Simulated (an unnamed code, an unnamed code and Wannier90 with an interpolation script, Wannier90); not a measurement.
# Settings in Wannier-interpolated G0W0: SnO2 (Cassiterite)

Aim: vary the Wannier model and the GW settings for SnO2 (Cassiterite) and see what the interpolated bands lose.

Method: maximally localised Wannier functions from the overlaps of LDA states (plane waves, PAW), in Wannier90 4.0.3.

## Step 1: The structure

The structure is tetragonal, space group P4_2/mnm (No. 136). Conventional cell: a = 4.738 Å, b = 4.738 Å, c = 3.187 Å, α = 90.00°, β = 90.00°, γ = 90.00°. Sn has 6 O at 2.05 to 2.06 Å nearest. Nearest to O lie 3 Sn at 2.05 to 2.06 Å. Farther neighbours and most contacts between anions are not listed.

The cell and positions come from the Crystallography Open Database and are kept as given unless a step says otherwise.

## Step 2: Wannier model on 8×8×12, by Wannier90

The input, w.win:

```
num_iter = 1200
conv_tol = 1.0e-8
conv_window = 5
dis_num_iter = 4000
dis_conv_tol = 1.0e-8
dis_mix_ratio = 0.7
write_hr = true
use_ws_distance = false
num_print_cycles = 50
! dft wannier90 interface
! projections by site (counted from 0) and shell: 2 2P, 3 2P, 4 2P, 5 2P, 0 5S, 1 5S, 0 5P, 1 5P
! states of the run's bands (counted from 1): 1-38
num_bands = 38
num_wann  = 20
dis_win_min = 0.73
dis_win_max = 22.37
dis_froz_min = 0.73
dis_froz_max = 13.29
guiding_centres = true

begin unit_cell_cart
Ang
                    4.738                      0.0                      0.0
                      0.0                    4.738                      0.0
                      0.0                      0.0                   3.1865
end unit_cell_cart

begin atoms_frac
Sn                       0.0                      0.0                      0.0
Sn                       0.5                      0.5                      0.5
O                     0.3071                   0.3071                      0.0
O                     0.1929                   0.8071                      0.5
O                     0.6929                   0.6929                      0.0
O                     0.8071                   0.1929                      0.5
end atoms_frac

mp_grid = 8 8 12

[... the mesh's points ...]
```

On the command line:

```console
> OMP_NUM_THREADS=1 mpirun -n 8 wannier90.x w > wannier90.x.log
```

Log:

```text
TEM
                                    ------

                              Lattice Vectors (Ang)
                    a_1     4.738000   0.000000   0.000000
                    a_2     0.000000   4.738000   0.000000
                    a_3     0.000000   0.000000   3.186500

                   Unit Cell Volume:      71.53260  (Ang^3)

                        Reciprocal-Space Vectors (Ang^-1)
                    b_1     1.326126   0.000000   0.000000
                    b_2     0.000000   1.326126   0.000000
                    b_3     0.000000   0.000000   1.971814

 *----------------------------------------------------------------------------*
 |   Site       Fractional Coordinate          Cartesian Coordinate (Ang)     |
 +----------------------------------------------------------------------------+
 | sn   1   0.00000   0.00000   0.00000   |    0.00000   0.00000   0.00000    |
 | sn   2   0.50000   0.50000   0.50000   |    2.36900   2.36900   1.59325    |
 | o    1   0.30710   0.30710   0.00000   |    1.45504   1.45504   0.00000    |
 | o    2   0.19290   0.80710   0.50000   |    0.91396   3.82404   1.59325    |
 | o    3   0.69290   0.69290   0.00000   |    3.28296   3.28296   0.00000    |
 | o    4   0.80710   0.19290   0.50000   |    3.82404   0.91396   1.59325    |
 *----------------------------------------------------------------------------*
                                ------------
                                K-POINT GRID
                                ------------

             Grid size =  8 x  8 x 12      Total points =  768

 *---------------------------------- MAIN ------------------------------------*
 |  Number of Wannier Functions               :                20             |
 |  Number of Objective Wannier Functions     :                20             |
 |  Number of input Bloch states              :                38             |
 |  Output verbosity (1=low, 5=high)          :                 1             |
 |  Timing Level (1=low, 5=high)              :                 1             |
 |  Optimisation (0=memory, 3=speed)          :                 3             |
 |  Length Unit                               :               Ang             |
 |  Post-processing setup (write *.nnkp)      :                 F             |
 |  Using Gamma-only branch of algorithms     :                 F             |
 *----------------------------------------------------------------------------*
 *------------------------------- WANNIERISE ---------------------------------*
 |  Total number of iterations                :              1200             |
 |  Number of CG steps before reset           :                 5             |
 |  Trial step length for line search         :             2.000             |
 |  Convergence tolerence                     :         0.100E-07             |
[...]
Delta: O_D= -0.2483964E-01 O_OD=  0.1664794E-02 O_TOT= -0.2317484E-01 <-- DLTA
 ------------------------------------------------------------------------------
 Cycle:   1050
[...]
Sum of centres and spreads ( 37.819051, 37.820596, 15.614171 )    40.99252451

   1050    -0.141E-02     0.6119964036       40.9925245145      60.22  <-- CONV
        O_D=      1.3293149 O_OD=     10.2482845 O_TOT=     40.9925245 <-- SPRD
 Delta: O_D= -0.1372920E-02 O_OD= -0.3220107E-04 O_TOT= -0.1405121E-02 <-- DLTA
[...]
Cycle:   1100
[...]
Sum of centres and spreads ( 37.821436, 37.823572, 15.610328 )    40.95150188

   1100    -0.381E-03     0.4747890520       40.9515018827      62.46  <-- CONV
        O_D=      1.3231887 O_OD=     10.2133881 O_TOT=     40.9515019 <-- SPRD
 Delta: O_D= -0.2739861E-03 O_OD= -0.1067056E-03 O_TOT= -0.3806917E-03 <-- DLTA
[...]
Cycle:   1150
[...]
Sum of centres and spreads ( 37.822609, 37.823796, 15.607276 )    40.93235663

   1150    -0.743E-04     0.3523452147       40.9323566339      64.71  <-- CONV
        O_D=      1.3230789 O_OD=     10.1943527 O_TOT=     40.9323566 <-- SPRD
 Delta: O_D= -0.3368488E-04 O_OD= -0.4059297E-04 O_TOT= -0.7427785E-04 <-- DLTA
[...]
Cycle:   1200
[...]
Sum of centres and spreads ( 37.822915, 37.824114, 15.606099 )    40.92785460

   1200    -0.920E-04     0.3363300554       40.9278545971      66.95  <-- CONV
        O_D=      1.3232382 O_OD=     10.1896914 O_TOT=     40.9278546 <-- SPRD
 Delta: O_D= -0.1072326E-03 O_OD=  0.1526301E-04 O_TOT= -0.9196961E-04 <-- DLTA
 ------------------------------------------------------------------------------
 Final State
[...]
WF centre and spread   19  (  2.368290,  2.367151,  1.594566 )     3.02711619
  WF centre and spread   20  (  2.367007,  2.368200,  1.594550 )     3.02701158
  Sum of centres and spreads ( 37.822915, 37.824114, 15.606099 )    40.92785460

         Spreads (Ang^2)       Omega I      =    29.414925047
        ================       Omega D      =     1.323238186
                               Omega OD     =    10.189691364
    Final Spread (Ang^2)       Omega Total  =    40.927854597
 ------------------------------------------------------------------------------

 Writing checkpoint file w.chk... done

 *---------------------------------------------------------------------------*
 |                               PLOTTING                                    |
 *---------------------------------------------------------------------------*

 *===========================================================================*
 |                             TIMING INFORMATION                            |
 *===========================================================================*
 |    Tag                                                Ncalls      Time (s)|
 |---------------------------------------------------------------------------|
 |kmesh: get                                        :         1         0.215|
 |overlap: read                                     :         1         5.551|
 |dis: main                                         :         1        13.742|
 |wann: main                                        :         1        53.362|
 |plot: main                                        :         1         0.827|
 *---------------------------------------------------------------------------*
 All done: wannier90 exiting
```

The job ended after 77 s (8 MPI ranks of Arm Neoverse V1, shared host).

The loop ended before it converged.

## Step 3: Wannier model on 8×8×12, by Wannier90

Localised functions give a small Hamiltonian that interpolates between mesh points at no cost.

Edit w.win of step 2 so:

```diff
@@ -11,9 +11,9 @@
 ! projections by site (counted from 0) and shell: 2 2P, 3 2P, 4 2P, 5 2P, 0 5S, 1 5S, 0 5P, 1 5P
-! states of the run's bands (counted from 1): 1-38
-num_bands = 38
+! states of the run's bands (counted from 1): 1-40
+num_bands = 40
 num_wann  = 20
 dis_win_min = 0.73
-dis_win_max = 22.37
+dis_win_max = 24.63
 dis_froz_min = 0.73
-dis_froz_max = 13.29
+dis_froz_max = 14.29
 guiding_centres = true
```

Log:

```text
[banner, memory and clock lines left out]
TEM
                                    ------

                              Lattice Vectors (Ang)
                    a_1     4.738000   0.000000   0.000000
                    a_2     0.000000   4.738000   0.000000
                    a_3     0.000000   0.000000   3.186500

                   Unit Cell Volume:      71.53260  (Ang^3)

                        Reciprocal-Space Vectors (Ang^-1)
                    b_1     1.326126   0.000000   0.000000
                    b_2     0.000000   1.326126   0.000000
                    b_3     0.000000   0.000000   1.971814

 *----------------------------------------------------------------------------*
 |   Site       Fractional Coordinate          Cartesian Coordinate (Ang)     |
 +----------------------------------------------------------------------------+
 | sn   1   0.00000   0.00000   0.00000   |    0.00000   0.00000   0.00000    |
 | sn   2   0.50000   0.50000   0.50000   |    2.36900   2.36900   1.59325    |
 | o    1   0.30710   0.30710   0.00000   |    1.45504   1.45504   0.00000    |
 | o    2   0.19290   0.80710   0.50000   |    0.91396   3.82404   1.59325    |
 | o    3   0.69290   0.69290   0.00000   |    3.28296   3.28296   0.00000    |
 | o    4   0.80710   0.19290   0.50000   |    3.82404   0.91396   1.59325    |
 *----------------------------------------------------------------------------*
                                ------------
                                K-POINT GRID
                                ------------

             Grid size =  8 x  8 x 12      Total points =  768

 *---------------------------------- MAIN ------------------------------------*
 |  Number of Wannier Functions               :                20             |
[...]
Sum of centres and spreads ( 37.904000, 37.904000, 15.932500 )    28.33940573

     50    -0.119E-05     0.0008235612       28.3394057286       9.46  <-- CONV
        O_D=      0.0008493 O_OD=      5.7581090 O_TOT=     28.3394057 <-- SPRD
 Delta: O_D=  0.6964541E-08 O_OD= -0.1201926E-05 O_TOT= -0.1194961E-05 <-- DLTA

             <<<     Delta < 1.000E-08  over  5 iterations     >>>
             <<< Wannierisation convergence criteria satisfied >>>

 Final State
[...]
WF centre and spread   19  (  2.369000,  2.369000,  1.593250 )     2.57233969
  WF centre and spread   20  (  2.369000,  2.369000,  1.593250 )     2.57233969
  Sum of centres and spreads ( 37.904000, 37.904000, 15.932500 )    28.33939976

         Spreads (Ang^2)       Omega I      =    22.580447381
        ================       Omega D      =     0.000849053
                               Omega OD     =     5.758103324
    Final Spread (Ang^2)       Omega Total  =    28.339399758

 Writing checkpoint file w.chk... done

 *---------------------------------------------------------------------------*
 |                               PLOTTING                                    |
 *---------------------------------------------------------------------------*

 *===========================================================================*
 |                             TIMING INFORMATION                            |
 *===========================================================================*
 |    Tag                                                Ncalls      Time (s)|
 |---------------------------------------------------------------------------|
 |kmesh: get                                        :         1         0.215|
 |overlap: read                                     :         1         6.099|
 |dis: main                                         :         1         7.381|
 |wann: main                                        :         1         4.000|
 |plot: main                                        :         1         0.826|
 *---------------------------------------------------------------------------*
 All done: wannier90 exiting
```

The job ended after 21 s (8 MPI ranks).

This step gave:

- gauge-invariant spread: 22.58 Å²
- diagonal spread: 8.49e-4 Å²
- off-diagonal spread: 5.758 Å²
- total spread: 28.34 Å²
- disentanglement steps: 273
- r.m.s. interpolation error: 4.96e-4 eV
- r.m.s. error near the gap: 7.10e-4 eV

Near the gap the model misses directly solved bands by 0.7 meV r.m.s. and by 8 meV at most in the window tested. This tests the starting bands, not the corrections carried with them.

Frozen up to 5.13 eV; above it the model need not follow the bands. The electronic bands at the labelled points (eV, zero at the valence-band top):

```csv
point,band 23,band 24,band 25,band 26,band 27,band 28,band 29,band 30
Γ,-1.26,-0.80,-0.80,0.00,1.13,6.11,6.11,6.42
halfway,-1.24,-1.22,-0.76,-0.30,2.43,5.59,6.45,6.66
X,-1.22,-1.22,-0.65,-0.65,4.28,4.28,6.94,6.94
halfway,-1.28,-1.28,-0.79,-0.79,4.47,4.47,7.13,7.13
M,-1.34,-1.34,-0.91,-0.91,4.65,4.65,7.33,7.33
halfway,-1.30,-1.22,-0.85,-0.49,3.20,5.27,6.78,6.84
Γ,-1.26,-0.80,-0.80,0.00,1.13,6.11,6.11,6.42
halfway,-2.57,-0.86,-0.86,-0.52,3.70,6.72,8.20,8.20
Z,-1.70,-1.70,-1.28,-1.28,6.17,6.17,10.32,10.32
halfway,-1.46,-1.46,-1.15,-1.15,6.28,6.28,8.80,8.80
R,-1.13,-1.13,-0.72,-0.72,6.49,6.49,7.85,7.85
halfway,-1.05,-1.05,-1.00,-1.00,5.37,5.37,8.59,8.59
A,-1.00,-1.00,-0.85,-0.85,4.71,4.71,8.60,8.60
halfway,-1.30,-1.28,-1.06,-1.02,5.61,6.15,7.90,10.00
Z,-1.70,-1.70,-1.28,-1.28,6.17,6.17,10.32,10.32
jump to X,-1.22,-1.22,-0.65,-0.65,4.28,4.28,6.94,6.94
halfway,-1.31,-1.31,-0.85,-0.85,5.42,5.42,8.63,8.63
R,-1.13,-1.13,-0.72,-0.72,6.49,6.49,7.85,7.85
jump to M,-1.34,-1.34,-0.91,-0.91,4.65,4.65,7.33,7.33
halfway,-0.89,-0.89,-0.88,-0.88,4.98,4.98,8.64,8.64
A,-1.00,-1.00,-0.85,-0.85,4.71,4.71,8.60,8.60
```

The same for Kohn-Sham, solved directly:

```csv
point,band 23,band 24,band 25,band 26,band 27,band 28,band 29,band 30
Γ,-1.26,-0.80,-0.80,0.00,1.13,5.91,6.11,6.11
X,-1.22,-1.22,-0.65,-0.65,4.28,4.28,6.83,6.83
M,-1.34,-1.34,-0.91,-0.91,4.65,4.65,7.30,7.30
Γ,-1.26,-0.80,-0.80,0.00,1.13,5.91,6.11,6.11
Z,-1.70,-1.70,-1.28,-1.28,6.02,6.02,9.52,9.52
R,-1.13,-1.13,-0.72,-0.72,6.29,6.29,7.85,7.85
A,-1.00,-1.00,-0.85,-0.85,4.71,4.71,8.60,8.60
Z,-1.70,-1.70,-1.28,-1.28,6.02,6.02,9.52,9.52
X,-1.22,-1.22,-0.65,-0.65,4.28,4.28,6.83,6.83
R,-1.13,-1.13,-0.72,-0.72,6.29,6.29,7.85,7.85
M,-1.34,-1.34,-0.91,-0.91,4.65,4.65,7.30,7.30
A,-1.00,-1.00,-0.85,-0.85,4.71,4.71,8.60,8.60
```

[end of part 1 of 3]

[Paths, hosts, dates, memory and timing lines, banners, echoed tables and standing remarks are left out of the program output.]

[Logs are printed without paths, hosts, clocks, repeated set-up lines and the standing remarks that a program may print on its own settings, such as how far it seeks lower states.]

[Runs of the session that timed out or met a known fault of the program may be left out.]

[Hosts, paths, dates, database ids (printed as entryN), source tags and the programs' standing remarks are cut or masked in the printed files.]
